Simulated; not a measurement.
# (MgS)1(BeTe)3 [001] superlattice, started as zinc blende: phonon inputs changed, part 2 of 2

Wanted: the effect of changed and faulty phonon settings on (MgS)1(BeTe)3 [001] superlattice, started as zinc blende.

DFT PBEsol, scalar-relativistic, plane waves, PAW.

So far: The starting structure; Modes at Γ.

The structure was built from a prototype and need not be the compound's stable phase.

In doubt: the program warns that the response may not be converged on this k-mesh, which bears on the force constants and all frequencies.

### 2. Modes at Γ (continued)

Without the LO-TO term. Patterns of degenerate modes are one choice out of their space. The modes at Γ (shares of kinetic energy by element, %):

| mode | frequency (cm⁻¹) | symmetry | Be % | Mg % | S % | Te % |
| --- | --- | --- | --- | --- | --- | --- |
| 1 | 0.0 | acoustic | 6 | 5 | 7 | 82 |
| 2 | 0.0 | acoustic | 6 | 5 | 7 | 82 |
| 3 | 0.0 | acoustic | 6 | 5 | 7 | 82 |
| 4 | 59.1 | B1 | 3 | 10 | 2 | 86 |
| 5 | 60.7 | B2 | 6 | 6 | 7 | 82 |
| 6 | 78.3 | B1 | 7 | 1 | 5 | 87 |
| 7 | 84.9 | B2 | 5 | 4 | 4 | 87 |
| 8 | 108.3 | B2 | 1 | 36 | 31 | 33 |
| 9 | 111.0 | A1 | 3 | 2 | 0 | 95 |
| 10 | 132.7 | B1 | 19 | 0 | 63 | 17 |
| 11 | 134.6 | A1 | 2 | 4 | 9 | 85 |
| 12 | 207.0 | A1 | 3 | 14 | 56 | 27 |
| 13 | 239.1 | B1 | 2 | 83 | 0 | 15 |
| 14 | 309.9 | B1 | 76 | 1 | 23 | 0 |
| 15 | 334.7 | B2 | 2 | 49 | 49 | 1 |
| 16 | 343.4 | A1 | 2 | 72 | 23 | 3 |
| 17 | 430.7 | B1 | 94 | 0 | 0 | 6 |
| 18 | 437.0 | B2 | 94 | 0 | 0 | 5 |
| 19 | 449.2 | B2 | 94 | 0 | 1 | 5 |
| 20 | 460.4 | B1 | 94 | 0 | 0 | 6 |
| 21 | 464.8 | B2 | 93 | 0 | 1 | 6 |
| 22 | 479.2 | A1 | 92 | 2 | 1 | 4 |
| 23 | 514.4 | A1 | 94 | 0 | 3 | 2 |
| 24 | 534.0 | A1 | 99 | 0 | 1 | 1 |

Displacements in mode 4 (59.1 cm⁻¹), the largest set to 1:
```
Be1  0.53 -0.53  0.00
Be2  0.62 -0.62  0.00
Be3  0.20 -0.20  0.00
Mg4 -0.95  0.95  0.00
S5   0.36 -0.36  0.00
Te6  0.67 -0.67  0.00
Te7  0.33 -0.33  0.00
Te8 -1.00  1.00  0.00
```

Displacements in mode 24 (534.0 cm⁻¹), the largest set to 1:
```
Be1  0.00  0.00 -0.40
Be2  0.00  0.00  1.00
Be3  0.00  0.00 -0.58
Mg4  0.00  0.00  0.01
S5   0.00  0.00  0.05
Te6  0.00  0.00 -0.02
Te7  0.00  0.00 -0.01
Te8  0.00  0.00  0.02
```

Before it was imposed, the acoustic sum rule was missed by 7.9e-5 eV/Å² and the charge sum rule by 0.020 e. Small misses are needed for a sound result but don't prove that mesh and cutoff are converged. The lowest optical mode is real, 59.1 cm⁻¹.

The log warns of the k mesh: “the force constants stand on the 8×8×2 k-mesh, whose period is 10.94 times the interband length at k = (0.0000, 0.0000, 0.0000), direct gap 1.312 eV, under 14: take them and everything formed from them as unconverged”.

### 3. Test: finite displacements in the unit cell alone

The change under test: finite displacements in the unit cell alone. Against the base run the input also has no field response, no Raman tensors and a cap on SCF iterations.

input.yaml reads:

```yaml
crystal:
  lattice:
    - [2.815769412, 2.815769412, 0.0]
    - [-2.7740305192, 2.7740305192, 0.0]
    - [0.0, 0.0, 11.3701470863]
  atoms:
    - { symbol: Be, position: [0.5, 0.5, 0.2451878321] }
    - { symbol: Be, position: [0.0, 0.0, 0.4923533345] }
    - { symbol: Be, position: [0.5, 0.5, 0.7398319437] }
    - { symbol: Mg, position: [0.0, 0.0, 0.0269531679] }
    - { symbol: S, position: [0.5, 0.0, 0.1528825748] }
    - { symbol: Te, position: [0.0, 0.5, 0.3681349393] }
    - { symbol: Te, position: [0.5, 0.0, 0.6145744214] }
    - { symbol: Te, position: [0.0, 0.5, 0.8600817863] }
kpoints:
  mp_grid: { grid: [8, 8, 2] }
hamiltonian:
  xc: pbesol
scf:
  occupations: { method: fixed }
  max_iter: 60
output:
  eigenvalues: true
phonons:
  method: fd
```

On the command line:

```
> dft run input.yaml --threads 4 --pin off --max-ram 14336MiB --backend cpu --events-out ev --progress --plain --runs-dir out
```

Numbers of over 12 decimals in the logs are rounded to 6 here.

The log of the run:

```text
Error: invalid value for `phonons.supercell`: required by the finite-displacement method on a deck with neither qmesh nor qpoints — the diagonal repeat sets the real-space truncation of the force constants; set supercell: [n1, n2, n3], or qmesh: [n1, n2, n3] to solve the wavevectors of that mesh each in its own smallest supercell, or method: dfpt for the supercell-free response
```

Wall time 0.03 s (4 threads of Arm Neoverse N1, shared host); peak memory 0.03 GiB.

The input was rejected at the start.

The program's message: “Error: invalid value for `phonons.supercell`: required by the finite-displacement method on a deck with neither qmesh nor qpoints — the diagonal repeat sets the real-space truncation of the force cons …”

The fault put into the input: finite displacements without a supercell.

### 4. Summary of results

```yaml
highest_optical_mode_at_the_zone_centre_no_lo_to_term_base: 534 cm⁻¹
lowest_optical_zone_centre_mode_base: 59.1 cm⁻¹
```

With finite displacements in the unit cell alone the run was refused at the start: finite displacements without a supercell. With the field response the log warns that the k mesh is coarse for the force constants too, so the frequencies may not be converged. Spin-orbit coupling is left out, which can matter for the heavy elements here. The starting cell was built on a prototype and not taken from a measurement, so the phase need not exist. These are harmonic frequencies at zero temperature: anharmonic shifts, linewidths and thermal expansion are left out.

[Logs are printed without paths, hosts, clocks, repeated set-up lines and the standing remarks that a program may print on its own settings, such as how far it seeks lower states.]

[Hosts, paths, dates, database ids (printed as entryN), source tags and the programs' standing remarks are cut or masked in the printed files.]
